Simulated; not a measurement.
**W2COF MXene bilayer (like faces together) in a perpendicular field**

What dipole does a perpendicular field induce in the W2COF MXene bilayer (like faces together)? A positive field points along +c.

Program: an electronic-structure code. Level of theory: plane-wave DFT, LDA, built-in PAW. Results are calculated unless marked as measured.

**1. Starting point**

The cell holds 10 atoms: 2 F, 4 W, 2 C and 2 O. Cell: a = 3.125 Å, b = 3.125 Å, c = 54.802 Å, α = 90.0°, β = 90.0°, γ = 120.0°. Regions: layer 1: W2COF MXene, 5 atoms (1 F, 2 W, 1 C and 1 O); layer 2: W2COF MXene, 5 atoms (1 F, 2 W, 1 C and 1 O). Vacuum lies along c.

**2. Relaxing the slab**

The starting cell is a guess, so the in-plane lattice and the atoms are relaxed first, with the slab cut off from its images along the normal.

Input file input.yaml:

```yaml
crystal:
  lattice:
    - [3.125408, 0.0, 0.0]
    - [-1.562704, 2.7066827252, 0.0]
    - [0.0, 0.0, 54.8019865098]
  atoms:
    - { symbol: F, position: [0.3333333333, 0.6666666667, 0.391409169] }
    - { symbol: W, position: [0.6666666667, 0.3333333333, 0.4082989716], spin: 1.0 }
    - { symbol: C, position: [0.0, 0.0, 0.4308018553] }
    - { symbol: W, position: [0.3333333333, 0.6666666667, 0.453304739], spin: 1.0 }
    - { symbol: O, position: [0.6666666667, 0.3333333333, 0.4735411051] }
    - { symbol: F, position: [0.6666666667, 0.3333333333, 0.608590831] }
    - { symbol: W, position: [0.0, 0.0, 0.5917010284], spin: 1.0 }
    - { symbol: C, position: [0.3333333333, 0.6666666667, 0.5691981447] }
    - { symbol: W, position: [0.6666666667, 0.3333333333, 0.546695261], spin: 1.0 }
    - { symbol: O, position: [0.0, 0.0, 0.5264588949] }
  periodic: [true, true, false]
magnetization:
  spin_polarized: true
kpoints:
  mp_grid: { grid: [12, 12, 1] }
hamiltonian:
  xc: lda
scf:
  occupations: { method: fermi_dirac, width: 0.05 }
  convergence: { dr2_threshold: 1.0e-09 }
relax:
  f_tol: 0.004
  max_steps: 90
  cell: {}
output:
  write_potential: true
  write_density: true
  volumetric_format: npy
```

The run is started by

```console
dft run input.yaml --threads 4 --pin off --max-ram 12288MiB --backend cpu --events-out ev --progress --plain --runs-dir out
```

Numbers of over 12 decimals in the logs are rounded to 6 here.

The program printed:

```text
Warning: relax.cell: scf.convergence.dr2_threshold = 1e-9 eV is looser than the 2.08464921111e-10 eV advised for a relaxation that steers and ends on the stress (1e-10 eV for each atom of the cell: 10, times the square of relax.cell.stress_2d_tol = 0.05 N/m over 21.9 Å (the atoms' height at the walk's start and 5 Å past either face), 2.283e-2 GPa, over a crystal's default 0.05). What an SCF threshold leaves in a stress goes as its square root, and in the free energy as the threshold itself, and one threshold admits the most on a small cell: [figures from the program's tests cut] Set scf.convergence.dr2_threshold to 2.08464921111e-10 eV or tighter. [rest of the remark cut]
Engine: dft, x86_64-unknown-linux-gnu
Pseudopotentials: kind: paw
Pseudopotential: F, paw, valence charge 7, recommended cutoff 420 eV (normal), F.paw
Pseudopotential: W, paw, valence charge 14, recommended cutoff 420 eV (normal), W.paw
Pseudopotential: C, paw, valence charge 4, recommended cutoff 420 eV (normal), C.paw
Pseudopotential: O, paw, valence charge 6, recommended cutoff 420 eV (normal), O.paw
Functional definition: SPW92
  exchange = slater_x
  correlation = pw_c
Crystal: 10 atoms, lattice volume = 463.597 Å³
Basis set: ecut = 420 eV, 9003 PW (Γ)
Bands: 57, of which v1, the nominal top of the filled ones, is band 45 counted from 1 (44 counted from 0)
Symmetry: 6 space group operations
Space group: P3m1 (ITA 156), of the structure as read, at distance tolerance 7.7e-5 Å
Magnetic group: BNS 156.49 (UNI 1279), of the structure as read, at distance tolerance 7.7e-5 Å
k-points: 19 of 144 (time reversal used)
Non-local potential: F, projectors of the file, l = 0: 2, l = 1: 2, l = 2: 1
Non-local potential: W, projectors of the file, l = 0: 3, l = 1: 2, l = 2: 2, l = 3: 1
Non-local potential: C, projectors of the file, l = 0: 2, l = 1: 2, l = 2: 1
Non-local potential: O, projectors of the file, l = 0: 2, l = 1: 2, l = 2: 1
PAW form: soft (Blöchl's): semilocal exchange-correlation on the pseudo side does not see the compensation charge
PAW frozen core: F, regenerated for the run's functional, and the local potential with it (the file was generated under x = pbe(κ = 0.804, μ = 0.219515), c = pbe(β = 0.066725))
PAW frozen core: W, regenerated for the run's functional, and the local potential with it (the file was generated under x = pbe(κ = 0.804, μ = 0.219515), c = pbe(β = 0.066725))
PAW frozen core: C, regenerated for the run's functional, and the local potential with it (the file was generated under x = pbe(κ = 0.804, μ = 0.219515), c = pbe(β = 0.066725))
PAW frozen core: O, regenerated for the run's functional, and the local potential with it (the file was generated under x = pbe(κ = 0.804, μ = 0.219515), c = pbe(β = 0.066725))
PAW one-centre angular grid: F, 110 points (default); XC on 64 Gauss nodes
PAW one-centre angular grid: W, 590 points (default); XC on 64 Gauss nodes
PAW one-centre angular grid: C, 110 points (default); XC on 64 Gauss nodes
PAW one-centre angular grid: O, 110 points (default); XC on 64 Gauss nodes
Initial density: superposition of atomic densities (neutral atoms: chi_scale 0, normalization atom)
Starting moments: Σ|m| = 4 μB on 4 of 10 sites
Initial wavefunctions: pseudopotential atomic-orbital guess
Functional: x = slater, c = lda
SCF iter   1: F=—  HF=-43705.396639 eV  |F-HF|=—  |Δ(HF+E_count)|=         —  Δρ=3.57e-2 (↑3.57e-2 ↓3.30e-2)  dr2=4.68e1  dr2_m=1.40e-1  M=2.368 μB ∫|m|=2.430 μB  β_m=0.30  ethr=3.10e-3  ⟨swp⟩=14.7  Hψ=15171  notcnv=0  defer=2
Mixer restart at iter 1: flushing history
preconditioner: auto → LDOS  [metal: Δε(μ)=0.039 eV  Ē_g=10.235 eV  σ=0.050 eV  W_gap=0.19  n_scr=36 (ndim 8)  ℏωp=12.7 eV  f_vac=0.728  D(μ)=6.45/eV (n_scr^D=26)]
spin=Collinear: LDOS preconditioning applied to the charge; magnetization (m = ρ↑ − ρ↓) channel mixes plain (no charge-response kernel on spin).
SCF iter   2: F=—  HF=-43700.086541 eV  |F-HF|=—  |Δ(HF+E_count)|=    5.31e0  Δρ=2.12e-2 (↑2.12e-2 ↓1.96e-2)  dr2=1.87e1  dr2_m=7.35e-2  M=2.393 μB ∫|m|=2.452 μB  β_m=0.52  ethr=3.10e-3  ⟨swp⟩=4.3  Hψ=4919  notcnv=0  defer=51
SCF iter   3: F=—  HF=-43697.051978 eV  |F-HF|=—  |Δ(HF+E_count)|=    3.03e0  Δρ=3.89e-3 (↑3.89e-3 ↓3.46e-3)  dr2=8.91e-2  dr2_m=1.40e-2  M=2.352 μB ∫|m|=2.406 μB  β_m=0.58  ethr=3.10e-3  ⟨swp⟩=5.8  Hψ=6532  notcnv=0  defer=51
SCF iter   4: F=—  HF=-43697.096182 eV  |F-HF|=—  |Δ(HF+E_count)|=         —  Δρ=2.71e-3 (↑2.71e-3 ↓2.17e-3)  dr2=1.55e-2  dr2_m=2.05e-2  M=1.882 μB ∫|m|=1.920 μB  β_m=0.58  ethr=9.90e-5  ⟨swp⟩=4.6  Hψ=6248  notcnv=0  defer=52
SCF iter   5: F=—  HF=-43697.093226 eV  |F-HF|=—  |Δ(HF+E_count)|=   2.96e-3  Δρ=1.31e-3 (↑1.31e-3 ↓1.04e-3)  dr2=4.28e-3  dr2_m=5.03e-3  M=1.851 μB ∫|m|=1.881 μB  β_m=0.79  ethr=1.73e-5  ⟨swp⟩=3.6  Hψ=4181  notcnv=0  defer=52
SCF iter   6: F=—  HF=-43697.093339 eV  |F-HF|=—  |Δ(HF+E_count)|=   1.13e-4  Δρ=2.64e-4 (↑2.53e-4 ↓2.64e-4)  dr2=6.51e-4  dr2_m=1.97e-4  M=1.810 μB ∫|m|=1.831 μB  β_m=0.73  ethr=4.75e-6  ⟨swp⟩=3.7  Hψ=4954  notcnv=0  defer=52
SCF iter   7: F=—  HF=-43697.093326 eV  |F-HF|=—  |Δ(HF+E_count)|=   1.26e-5  Δρ=7.59e-5 (↑7.59e-5 ↓6.66e-5)  dr2=6.54e-5  dr2_m=1.75e-5  M=1.796 μB ∫|m|=1.814 μB  β_m=0.79  ethr=7.23e-7  ⟨swp⟩=3.5  Hψ=4635  notcnv=0  defer=52
SCF iter   8: F=—  HF=-43697.093346 eV  |F-HF|=—  |Δ(HF+E_count)|=   1.99e-5  Δρ=3.22e-5 (↑3.22e-5 ↓2.59e-5)  dr2=2.44e-6  dr2_m=3.25e-6  M=1.784 μB ∫|m|=1.801 μB  β_m=0.90  ethr=7.26e-8  ⟨swp⟩=3.3  Hψ=4717  notcnv=0  defer=52
SCF iter   9: F=—  HF=-43697.093349 eV  |F-HF|=—  |Δ(HF+E_count)|=   3.19e-6  Δρ=1.35e-5 (↑1.35e-5 ↓1.29e-5)  dr2=5.31e-7  dr2_m=6.58e-7  M=1.779 μB ∫|m|=1.796 μB  β_m=0.95  ethr=2.71e-9  ⟨swp⟩=3.9  Hψ=5478  notcnv=0  defer=52
SCF iter  10: F=—  HF=-43697.093350 eV  |F-HF|=—  |Δ(HF+E_count)|=   7.57e-7  Δρ=6.49e-6 (↑5.35e-6 ↓6.49e-6)  dr2=9.99e-8  dr2_m=1.29e-7  M=1.775 μB ∫|m|=1.792 μB  β_m=0.97  ethr=5.90e-10  ⟨swp⟩=3.7  Hψ=5068  notcnv=0  defer=52
SCF iter  11: F=—  HF=-43697.093350 eV  |F-HF|=—  |Δ(HF+E_count)|=   5.98e-8  Δρ=1.91e-6 (↑1.79e-6 ↓1.91e-6)  dr2=3.29e-8  dr2_m=1.13e-8  M=1.774 μB ∫|m|=1.791 μB  β_m=0.99  ethr=1.11e-10  ⟨swp⟩=3.8  Hψ=5208  notcnv=0  defer=52
SCF iter  12: F=—  HF=-43697.093350 eV  |F-HF|=—  |Δ(HF+E_count)|=   1.95e-9  Δρ=7.35e-7 (↑6.98e-7 ↓7.35e-7)  dr2=1.62e-8  dr2_m=4.75e-10  M=1.774 μB ∫|m|=1.791 μB  β_m=0.88  ethr=3.65e-11  ⟨swp⟩=3.4  Hψ=4868  notcnv=0  defer=52
[...]
relax step   9: F+E_penalty+E_count = -43701.93576124 eV  Δ(F+E_penalty+E_count) = -1.647e-6 eV  max|allowed force component| = 4.633e-3 eV/Å  Δτ_max = 0.0003 Å  P = -0.038 N/m  Ω = 461.758 Å³  energy of the carried Pulay correction = +2.033e-3 eV  fix = [c, alpha, beta]  reactions: c -0.000 N/m  (6 SCF iters, accepted)
relax step  10: F+E_penalty+E_count = -43701.93579516 eV  Δ(F+E_penalty+E_count) = -3.391e-5 eV  max|allowed force component| = 1.239e-3 eV/Å  Δτ_max = 0.0015 Å  P = -0.003 N/m  Ω = 461.728 Å³  energy of the carried Pulay correction = +2.065e-3 eV  fix = [c, alpha, beta]  reactions: c -0.000 N/m  (7 SCF iters, accepted)
Initial wavefunctions: pseudopotential atomic-orbital guess (no wavefunctions were taken with the density)
iter 1 solved again at ethr=1.47e-7 eV; its pass at ethr=3.10e-3 eV (dr2=1.32e-4 eV) is discarded
SCF iter   1: F=—  HF=-43701.934329 eV  |F-HF|=—  |Δ(HF+E_count)|=         —  Δρ=1.01e-5 (↑1.01e-5 ↓1.01e-5)  dr2=3.18e-7  dr2_m=2.73e-11  M=-0.000 μB ∫|m|=0.000 μB  β_m=0.65  ethr=1.47e-7  ⟨swp⟩=7.8  Hψ=28056  notcnv=0
spin=Collinear: LDOS preconditioning applied to the charge; magnetization (m = ρ↑ − ρ↓) channel mixes plain (no charge-response kernel on spin).
SCF iter   2: F=—  HF=-43701.933895 eV  |F-HF|=—  |Δ(HF+E_count)|=   4.34e-4  Δρ=4.30e-6 (↑4.30e-6 ↓4.30e-6)  dr2=2.36e-7  dr2_m=6.18e-12  M=-0.000 μB ∫|m|=0.000 μB  β_m=0.44  ethr=3.54e-10  ⟨swp⟩=6.0  Hψ=8180  notcnv=0
SCF iter   3: F=—  HF=-43701.933895 eV  |F-HF|=—  |Δ(HF+E_count)|=   2.52e-8  Δρ=2.40e-6 (↑2.40e-6 ↓2.39e-6)  dr2=2.40e-8  dr2_m=3.98e-12  M=-0.000 μB ∫|m|=0.000 μB  β_m=0.51  ethr=2.62e-10  ⟨swp⟩=3.1  Hψ=3819  notcnv=0
SCF iter   4: F=—  HF=-43701.933895 eV  |F-HF|=—  |Δ(HF+E_count)|=   1.31e-9  Δρ=8.82e-7 (↑8.69e-7 ↓8.82e-7)  dr2=7.02e-9  dr2_m=9.38e-13  M=-0.000 μB ∫|m|=0.000 μB  β_m=0.47  ethr=2.66e-11  ⟨swp⟩=3.7  Hψ=4536  notcnv=0
SCF iter   5: F=-43701.933895 eV  HF=-43701.933895 eV  |F-HF|=7.49e-10  |Δ(HF+E_count)|=  3.57e-10  Δρ=1.39e-7 (↑1.36e-7 ↓1.39e-7)  dr2=1.19e-10  dr2_m=1.90e-13  M=-0.000 μB ∫|m|=0.000 μB  ethr=1.11e-12  ⟨swp⟩=18.6  Hψ=22606  notcnv=0
the starting moments were not kept: the SCF closed with an absolute magnetisation of 5.9e-7 μB, where they sum to 4 μB in size (4 sites). That is at most 0.1 of that sum. Measured as dr2_m measures the in/out step, that magnetisation stands 3.0e-14 eV from none, at or under the dr2_threshold of 1.0e-9 eV: it is no larger than a step whose dr2_m would equal this threshold.
SCF 11 converged in 5 iterations: F = -43701.933895 eV  dr2 = 1.19e-10
relax step  11: F+E_penalty+E_count = -43701.93389507 eV  Δ(F+E_penalty+E_count) = +1.900e-3 eV  max|allowed force component| = 1.383e-3 eV/Å  Δτ_max = 0.0000 Å  P = -0.016 N/m  Ω = 461.728 Å³  fix = [c, alpha, beta]  reactions: c -0.000 N/m  stress off target by 1.63e-2 N/m on what of the cell is left free  SCF on the basis re-selected at this cell (its energy is not comparable with the rows above)  (5 SCF iters)
basis re-selected at this cell: Δ(F+E_penalty+E_count) = +1.900e-3 eV, ΔP = -0.013 N/m vs the last step (what re-selecting the basis moved, of the pressure what is left beyond the Pulay correction that the steps carried, after the strain that the cell walked since its last selection, with what the two solves' SCF thresholds leave and, on support functions, any second-order correction that the steps lacked; it is no m [...]
WARN: The output density's exchange-correlation potential varies sharply where the density is thin. Do not read a vacuum level from v_tot or v_xc, or from such a field of the output density. On a cell that repeats whose density bears no net charge and no dipole along the vacuum's axis use v_es (v_loc + v_h of the components); under efield.dipole_correction with no amplitude use v_es + v_field, which holds any externa [...]
SCF converged after 5 iterations
Magnetization: -0.0000 μB (45.0000 up, 45.0000 down)
Absolute magnetization: 0.0000 μB (∫|ρ↑−ρ↓|, with the PAW one-centre terms)
Spin contamination: 0.0000 ħ² per cell (⟨S²⟩ above its minimum at these occupations)
Per-site moments (μB) at R_I (Å): [(-1.8804307146072555e-8, 0.948593), (3.2892328822632224e-8, 0.827222), (-1.6853492496876932e-8, 0.827222), (-4.700353688324162e-8, 0.859536), (5.758411555231843e-8, 0.859536), (-1.900987293580127e-8, 0.948677), (3.0181510531934965e-8, 0.827537), (-1.508296069661045e-8, 0.827537), (-4.466305801197616e-8, 0.858234), (5.444739264934585e-8, 0.858234)]
Free energy (F): -43701.933895 eV
Harris-Foulkes:  -43701.933895 eV  (|F-HF|=7.49e-10)
Internal energy: -43701.914866 eV  (E = F + TS)
E sigma→0 (E₀):  -43701.924381 eV
Entropy (-TS):   -0.019029 eV (-1.903 meV/atom)
Fermi energy:    -5.149274 eV
--- Per-component energies (eV) ---
  E_band       = -2501.030733
  E_kinetic    = 2758.418475
  E_local      = -826366.488543  (includes V_loc(G=0)·N_el)
  E_nonlocal   = 334.658898
  E_hartree    = 411491.724738
  E_xc         = -1459.986712
  E_vxc        = -1467.120047  (∫ρ·V_xc dr)
  E_paw        = -34091.725163  (= ΣΔE_a)
  E_vpaw       = -743.959379  (= ΣTr[D̂ρ^β])
  E_aug_tail   = 0.008780  (compensation charges beyond the density's cutoff)
  E_ewald      = 403629.796037
  E_core_change = 1.678623  (= ΣΔE_core)
  E_smearing   = -0.019029  (= −TS)
  E_closure    = -0.000000  (closes the sum)
  Σ components = -43701.933895   (vs F -43701.933895, Δ=0.00e0)
--- Forces (eV/Å), atoms counted from 1 ---
  atom   1  F     -0.00000000     0.00000000     0.00048947
  atom   2  W     -0.00000000     0.00000000    -0.00068455
  atom   3  C      0.00000000    -0.00000000    -0.00018538
  atom   4  W      0.00000000    -0.00000000     0.00155979
  atom   5  O     -0.00000000     0.00000000     0.00045167
  atom   6  F      0.00000000     0.00000000     0.00012202
  atom   7  W     -0.00000000     0.00000000     0.00045369
  atom   8  C      0.00000000    -0.00000000    -0.00062828
  atom   9  W      0.00000000    -0.00000000     0.00107683
  atom  10  O     -0.00000000     0.00000000    -0.00088559
  max |Σ_I F_I| component: 1.77e-3 eV/Å
--- 2D stress c σ (N/m, compression-positive) ---
       -0.016268       0.000000      -0.000000
        0.000000      -0.016268       0.000000
       -0.000000       0.000000      -0.000000
  P = ½ c Tr σ = -0.0163 N/m
--- Band table (eV; the first three rows and the last of 38) ---
  k-point 0 ↑: bands = [... 41 lower, -7.8627, -7.8403, -7.8403, -5.7910, -5.7329, -4.4651, -4.3762, -3.9675, ... 8 higher]
  k-point 1 ↑: bands = [... 41 lower, -7.8440, -7.6918, -7.6711, -5.8187, -5.7889, -4.4036, -4.3841, -3.8755, ... 8 higher]
  k-point 2 ↑: bands = [... 41 lower, -7.8036, -7.2494, -7.2320, -5.9632, -5.9151, -4.1986, -4.1799, -3.7501, ... 8 higher]
  k-point 18 ↓: bands = [... 41 lower, -6.6798, -6.6004, -6.5927, -6.1161, -6.0988, -4.1367, -4.1074, -2.8211, ... 8 higher]
  the weakly bound empty levels are not read free of the cell's end (no_gap_told)
--- Relaxed structure (10 steps of the walk, 10 accepted, 1 SCFs on fresh bases) ---
  F+E_penalty+E_count = -43701.93389507 eV   max|allowed force component| = 1.383e-3 eV/Å   (the final SCF, on the basis selected at the relaxed cell)
  cell:  # Å, volume = 461.7284 Å³
    - [3.119104, 0, 0]
    - [-1.559552, 2.701223, 0]
    - [0, 0, 54.8019865098]
  atoms:
    - { symbol: F, position: [0.333333, 0.666667, 0.395777] }
    - { symbol: W, position: [0.666667, 0.333333, 0.421873] }
    - { symbol: C, position: [-1.6390381717997413e-18, -2.220446049258391e-17, 0.437975] }
    - { symbol: W, position: [0.333333, 0.666667, 0.459750] }
    - { symbol: O, position: [0.666667, 0.333333, 0.478879] }
    - { symbol: F, position: [0.666667, 0.333333, 0.604232] }
    - { symbol: W, position: [-4.8271055220813434e-17, -2.2204460492583904e-17, 0.578129] }
    - { symbol: C, position: [0.333333, 0.666667, 0.561996] }
    - { symbol: W, position: [0.666667, 0.333333, 0.540201] }
    - { symbol: O, position: [-2.961453038159393e-17, -2.220446049258392e-17, 0.521187] }
```

Elapsed: 5.2 min, on 4 threads of Intel Xeon Platinum 8375C at 2.90GHz (Ice Lake), shared host; peak memory 1.4 GiB; 20 min of CPU time.

Step by step:

```
step  energy less that of the first step (eV)  largest force component (eV/Å)  volume (Å³)
   1                                   0.0000                          8.0016       463.60
   2                                  -3.5465                          5.7595       457.41
   3                                  -4.4695                          3.0722       460.06
   4                                  -4.7703                          0.7274       465.18
   5                                  -4.8207                          0.2095       461.63
   6                                  -4.8425                          0.1158       459.85
   7                                  -4.8421                          0.1199       460.95
   8                                  -4.8424                          0.0050       461.76
   9                                  -4.8424                          0.0046       461.76
  10                                  -4.8424                          0.0012       461.73
 11*                                  -4.8405                          0.0014       461.73
```

Relaxation steps marked * repeat the geometry before them on a plane-wave basis chosen anew for their cell, so energy and pressure can jump there.

Forces are held to the 6 operations that the run works with; a distortion that breaks them can't arise in this run.

```
cell as run  before  after  change
      a (Å)   3.125  3.119  -0.2 %
      b (Å)   3.125  3.119  -0.2 %
```

The atoms that moved most (Å, along periodic axes as changes of fractional coordinates times the final cell, across vacuum about the mean position):

```
atom     dx     dy      dz  length
  W2  0.000  0.000   0.744   0.744
  W7  0.000  0.000  -0.744   0.744
  C8  0.000  0.000  -0.395   0.395
  C3  0.000  0.000   0.393   0.393
  W9  0.000  0.000  -0.356   0.356
  W4  0.000  0.000   0.353   0.353
  O5  0.000  0.000   0.293   0.293
 O10  0.000  0.000  -0.289   0.289
```

This step gave:

```
energy at zero smearing : -43701.9244 eV
```

The lattice constant a goes from 3.125 to 3.119 Å.

(Part 1 of 4 ends here.)

[Logs are printed without paths, hosts, clocks, repeated set-up lines and the standing remarks that a program may print on its own settings, such as how far it seeks lower states.]

[Hosts, paths, dates, database ids (printed as entryN), source tags and the programs' standing remarks are cut or masked in the printed files.]

[Maps of the electrostatic potential energy from the program leave out the sawtooth potential of an applied field or a dipole correction, so their vacuum need not be flat; planar profiles and work functions include it.]
